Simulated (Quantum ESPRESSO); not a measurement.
# Band extrema and thermoelectric coefficients of CdSiN2 (invented, alpha-NaFeO2 type), part 5 of 7

Wanted: the gap, valleys, effective masses and constant-relaxation-time transport of CdSiN2 (invented, alpha-NaFeO2 type).

Quantum ESPRESSO 7.5; DFT PBE, scalar-relativistic, plane waves, GBRV ultrasoft pseudopotentials.

So far, gap on the ground-state mesh (eV): step 2 (a first look on a coarse mesh) 0.539; step 3 (relaxation) 0.972. The relaxed cell has a = 2.923, c = 16.657 Å (conventional setting).

### Step 7. Search between mesh points

An extremum need not lie on a mesh point. Small steps around each candidate give slope and curvature, and a Newton step moves towards the true extremum.

bands.in

```
&CONTROL
  verbosity = 'high'
  calculation = 'bands'
  prefix      = 'x'
  outdir      = './tmp'
  pseudo_dir  = './pseudo'
/
&SYSTEM
  nbnd = 23
  ibrav       = 0
  nat         = 4
  ntyp        = 3
  ecutwfc     = 45.0
  ecutrho     = 270.0
  occupations = 'fixed'
/
&ELECTRONS
  diago_full_acc = .true.
  diago_thr_init = 1.0d-9
  conv_thr         = 1.0d-12
  mixing_beta      = 0.7
  electron_maxstep = 100
/
ATOMIC_SPECIES
 Cd    112.4140  Cd.upf
 Si     28.0850  Si.upf
 N      14.0070  N.upf
CELL_PARAMETERS angstrom
     1.461696236    0.843910716    5.552166746
    -1.461696236    0.843910716    5.552166746
     0.000000000   -1.687821430    5.552166746
ATOMIC_POSITIONS crystal
 Cd     0.000000000   0.000000000   0.000000000
 Si     0.500000000   0.500000000   0.500000000
 N      0.225328850   0.225328850   0.225328850
 N      0.774671150   0.774671150   0.774671150
K_POINTS crystal
 57
   0.000000000  0.416666667  0.416666667 1
   0.024332560  0.392334107  0.416666667 1
   0.014048410  0.430715077  0.388569846 1
   0.092425791  0.509092458  0.509092458 1
   0.027139444  0.409394674  0.396799215 1
   0.007271992  0.389527222  0.436534119 1
   0.082560622  0.464815852  0.482021571 1
  -0.048149186  0.334106045  0.351311763 1
      [... 49 more points cut here ...]
```

Started as:

```bash
$ OMP_NUM_THREADS=1 mpirun -n 4 pw.x -nk 4 -in bands.in > bands.out
```

The log of the run:

```text
[banner, memory and clock lines left out]
Program PWSCF v.7.5

     Atomic positions and unit cell read from directory:
     ./tmp/x.save/

     Message from routine setup:
     using ibrav=0 with symmetry is DISCOURAGED, use correct ibrav instead

     G-vector sticks info

     bravais-lattice index     =            0
     lattice parameter (alat)  =      10.9662  a.u.
     unit-cell volume          =     277.3090 (a.u.)^3
     number of atoms/cell      =            4
     number of atomic types    =            3
     number of electrons       =        26.00
     number of Kohn-Sham states=           23
     kinetic-energy cutoff     =      45.0000  Ry
     charge density cutoff     =     270.0000  Ry
     Exchange-correlation= SLA  PW   PBE  PBE
                           (   1   4   3   4   0   0   0)

     celldm(1)=  10.966160  celldm(2)=   0.000000  celldm(3)=   0.000000
     celldm(4)=   0.000000  celldm(5)=   0.000000  celldm(6)=   0.000000

     crystal axes: (cart. coord. in units of alat)
               a(1) = (   0.251884   0.145426   0.956768 )
               a(2) = (  -0.251884   0.145426   0.956768 )
               a(3) = (   0.000000  -0.290851   0.956768 )

     reciprocal axes: (cart. coord. in units 2 pi/alat)
               b(1) = (  1.985037  1.146062  0.348395 )
               b(2) = ( -1.985037  1.146062  0.348395 )
               b(3) = (  0.000000 -2.292123  0.348395 )

     PseudoPot. # 1 for Cd read from file:
     ./pseudo/Cd.upf
     Pseudo is Ultrasoft + core correction, Zval = 12.0
     Using radial grid of  889 points,  6 beta functions with:
                l(1) =   0
                l(2) =   0
                l(3) =   1
                l(4) =   1
                l(5) =   2
                l(6) =   2
     Q(r) pseudized with  6 coefficients,  rinner =    1.000   1.000   1.000
                                                       1.000   1.000

     PseudoPot. # 2 for Si read from file:
     ./pseudo/Si.upf
     Pseudo is Ultrasoft + core correction, Zval =  4.0
     Using radial grid of  899 points,  6 beta functions with:
                l(1) =   0
                l(2) =   0
                l(3) =   1
                l(4) =   1
                l(5) =   2
                l(6) =   2
     Q(r) pseudized with  8 coefficients,  rinner =    0.900   0.900   0.900
                                                       0.900   0.900

     PseudoPot. # 3 for N  read from file:
     ./pseudo/N.upf
     Pseudo is Ultrasoft + core correction, Zval =  5.0
     Using radial grid of  729 points,  4 beta functions with:
                l(1) =   0
                l(2) =   0
                l(3) =   1
                l(4) =   1
     Q(r) pseudized with  8 coefficients,  rinner =    0.900   0.900   0.900

     atomic species   valence    mass     pseudopotential
     Cd               12.00   112.41400     Cd( 1.00)
     Si                4.00    28.08500     Si( 1.00)
     N                 5.00    14.00700     N ( 1.00)

     12 Sym. Ops., with inversion, found

   Cartesian axes

     site n.     atom                  positions (alat units)
         1        Cd     tau(   1) = (   0.0000000   0.0000000   0.0000000  )
         2        Si     tau(   2) = (   0.0000000   0.0000000   1.4351525  )
         3        N      tau(   3) = (  -0.0000000   0.0000000   0.6467625  )
         4        N      tau(   4) = (  -0.0000000   0.0000000   2.2235424  )

   Crystallographic axes

     site n.     atom                  positions (cryst. coord.)
         1        Cd     tau(   1) = (  0.0000000  0.0000000  0.0000000  )
         2        Si     tau(   2) = (  0.5000000  0.5000000  0.5000000  )
         3        N      tau(   3) = (  0.2253289  0.2253289  0.2253289  )
         4        N      tau(   4) = (  0.7746712  0.7746712  0.7746712  )

     number of k points=    57
                       cart. coord. in units 2pi/alat
        k(    1) = (  -0.8270987  -0.4775257   0.2903292), wk =   0.0350877
        k(    2) = (  -0.7304967  -0.4775257   0.2903292), wk =   0.0350877
        k(    3) = (  -0.8270987  -0.3809236   0.2903292), wk =   0.0350877
        k(    4) = (  -0.8270987  -0.4775257   0.3869313), wk =   0.0350877
        k(    5) = (  -0.7587907  -0.4092177   0.2903292), wk =   0.0350877
        k(    6) = (  -0.7587907  -0.5458336   0.2903292), wk =   0.0350877
        [...]

                       cryst. coord.
        k(    1) = (  -0.0000000   0.4166667   0.4166667), wk =   0.0350877
        k(    2) = (   0.0243326   0.3923341   0.4166667), wk =   0.0350877
        k(    3) = (   0.0140484   0.4307151   0.3885698), wk =   0.0350877
        k(    4) = (   0.0924258   0.5090925   0.5090925), wk =   0.0350877
        k(    5) = (   0.0271394   0.4093947   0.3967992), wk =   0.0350877
        k(    6) = (   0.0072720   0.3895272   0.4365341), wk =   0.0350877
        [...]

     Dense  grid:    20761 G-vectors     FFT dimensions: (  60,  60,  60)

     Smooth grid:    11331 G-vectors     FFT dimensions: (  48,  48,  48)

     Dynamical RAM for                 wfc:       0.50 MB

     Dynamical RAM for     wfc (w. buffer):       0.50 MB

     Dynamical RAM for           str. fact:       0.95 MB

     Dynamical RAM for           local pot:       0.00 MB

     Dynamical RAM for          nlocal pot:       1.12 MB

     Dynamical RAM for                qrad:       3.96 MB

     Dynamical RAM for          rho,v,vnew:       5.89 MB

     Dynamical RAM for           G-vectors:       1.27 MB

     Dynamical RAM for          h,s,v(r/c):       0.10 MB

     Dynamical RAM for          <psi|beta>:       0.02 MB

     Dynamical RAM for                 psi:       0.99 MB

     Dynamical RAM for                hpsi:       0.99 MB

     Dynamical RAM for                spsi:       0.99 MB

     Dynamical RAM for      wfcinit/wfcrot:       1.00 MB

     Dynamical RAM for           addusdens:      15.13 MB

     The potential is recalculated from file :
     ./tmp/x.save/charge-density

     negative rho (up, down):  2.288E-02 0.000E+00
     Starting wfcs are   21 randomized atomic wfcs +    2 random wfcs

     Band Structure Calculation
     Davidson diagonalization with overlap

     Computing kpt #:     1  of    15 on this pool

     Computing kpt #:     2  of    15 on this pool

     Computing kpt #:     3  of    15 on this pool

     Computing kpt #:     4  of    15 on this pool

     Computing kpt #:     5  of    15 on this pool

     Computing kpt #:     6  of    15 on this pool

     Computing kpt #:     7  of    15 on this pool

     Computing kpt #:     8  of    15 on this pool

     Computing kpt #:     9  of    15 on this pool

     Computing kpt #:    10  of    15 on this pool

     Computing kpt #:    11  of    15 on this pool

     Computing kpt #:    12  of    15 on this pool

     Computing kpt #:    13  of    15 on this pool

     Computing kpt #:    14  of    15 on this pool

     Computing kpt #:    15  of    15 on this pool

     ethr =  1.00E-09,  avg # of iterations = 35.5

     End of band structure calculation

          k =-0.8271-0.4775 0.2903 (  1415 PWs)   bands (ev):

    -2.4794  -1.0118   3.0710   4.0015   4.2848   4.5956   5.1250   5.5632
     6.4932   9.1971   9.2571  12.0594  12.1031  14.4367  16.4328  19.3134
    20.8768  23.3604  24.0827  24.5565  26.0106  26.8849  26.9608

          k =-0.7305-0.4775 0.2903 (  1415 PWs)   bands (ev):

    -2.8363  -0.9552   3.2039   4.0945   4.3185   4.6113   5.0147   5.5702
     6.7588   9.0456   9.2995  11.9978  12.0454  14.4513  16.9783  19.7569
    21.0450  23.3803  24.0131  24.4006  25.8575  26.5128  26.9846

          k =-0.8271-0.3809 0.2903 (  1415 PWs)   bands (ev):

    -2.6695  -0.9639   3.1647   4.0604   4.2972   4.5956   5.0212   5.5909
     6.6442   9.0555   9.2711  11.9420  12.0917  14.4851  16.8231  19.5991
    21.0512  23.0505  24.0857  24.6048  25.8999  26.4705  27.1107

          k =-0.8271-0.4775 0.3869 (  1416 PWs)   bands (ev):

    -2.4864  -0.9729   3.0201   3.9367   4.1375   4.5971   5.1253   5.7246
     6.5594   9.1824   9.5599  11.7614  12.0806  14.5789  16.2638  19.1687
    20.7509  23.2917  24.2621  24.7336  26.0834  27.0239  27.2543

     [... levels at further points cut ...]
          k = 0.0000 1.8418 0.2135 (  1408 PWs)   bands (ev):

    -4.4126  -1.5069   3.5975   4.0046   4.3276   4.3681   4.7650   7.1571
     7.9727   9.7206  10.2714  10.6831  12.3041  15.6319  18.9845  20.0132
    21.1506  23.3400  23.4251  24.3529  26.2063  27.0742  27.6178

     XML data file, pseudopotentials, collected wavefunctions
```

Wall time 19 s (4 MPI ranks of Arm Neoverse V2, shared host); peak memory 0.08 GiB.

### Step 8. Locating the extrema

bands.in, as its differences from that of step 7:

```diff
@@ -38,10 +38,10 @@
  57
-   0.000000000  0.416666667  0.416666667 1
-   0.024332560  0.392334107  0.416666667 1
-   0.014048410  0.430715077  0.388569846 1
-   0.092425791  0.509092458  0.509092458 1
-   0.027139444  0.409394674  0.396799215 1
-   0.007271992  0.389527222  0.436534119 1
-   0.082560622  0.464815852  0.482021571 1
-  -0.048149186  0.334106045  0.351311763 1
+  -0.006123690  0.387523643  0.387523643 1
+   0.001987163  0.379412790  0.387523643 1
+  -0.001440887  0.392206446  0.378158036 1
+   0.024684907  0.418332240  0.418332240 1
+   0.002922791  0.385099646  0.380901159 1
+  -0.003699693  0.378477162  0.394146127 1
+   0.021396517  0.403573372  0.409308611 1
+  -0.022173419  0.360003436  0.365738675 1
       [... 49 more points cut here ...]
```

The log of the run:

```text
[banner, memory and clock lines left out]
Program PWSCF v.7.5

     Atomic positions and unit cell read from directory:
     ./tmp/x.save/

     Message from routine setup:
     using ibrav=0 with symmetry is DISCOURAGED, use correct ibrav instead

     G-vector sticks info

     bravais-lattice index     =            0
     lattice parameter (alat)  =      10.9662  a.u.
     unit-cell volume          =     277.3090 (a.u.)^3
     number of atoms/cell      =            4
     number of atomic types    =            3
     number of electrons       =        26.00
[...]
k =-0.7814-0.4189 0.2679 (  1413 PWs)   bands (ev):

[...]
21.0397  23.4997  23.9060  24.3963  25.8558  26.5859  26.8677

          k =-0.7814-0.4511 0.3001 (  1410 PWs)   bands (ev):

[...]
20.9425  23.4694  24.0878  24.3872  25.9344  26.7874  26.9022

     [... levels at further points cut ...]
          k = 0.0000 1.8994 0.1964 (  1402 PWs)   bands (ev):

    -4.5635  -1.6131   3.6268   3.9417   4.2852   4.4133   4.7854   7.3790
     7.8769   9.8467  10.4372  10.9200  12.3116  15.7899  18.9960  19.8707
    20.9980  23.1348  23.7236  24.5859  26.3249  26.7053  28.0055

     XML data file, pseudopotentials, collected wavefunctions
```

Run time: 20 s. Hardware: 4 MPI ranks; peak memory 0.08 GiB.

(Continued in part 6 of 7.)

[Launcher and loader lines and one remark on files are left out of these logs.]

[Logs are printed without paths, hosts, clocks, repeated set-up lines and the standing remarks that a program may print on its own settings, such as how far it seeks lower states.]

[Hosts, paths, dates, database ids (printed as entryN), source tags and the programs' standing remarks are cut or masked in the printed files.]
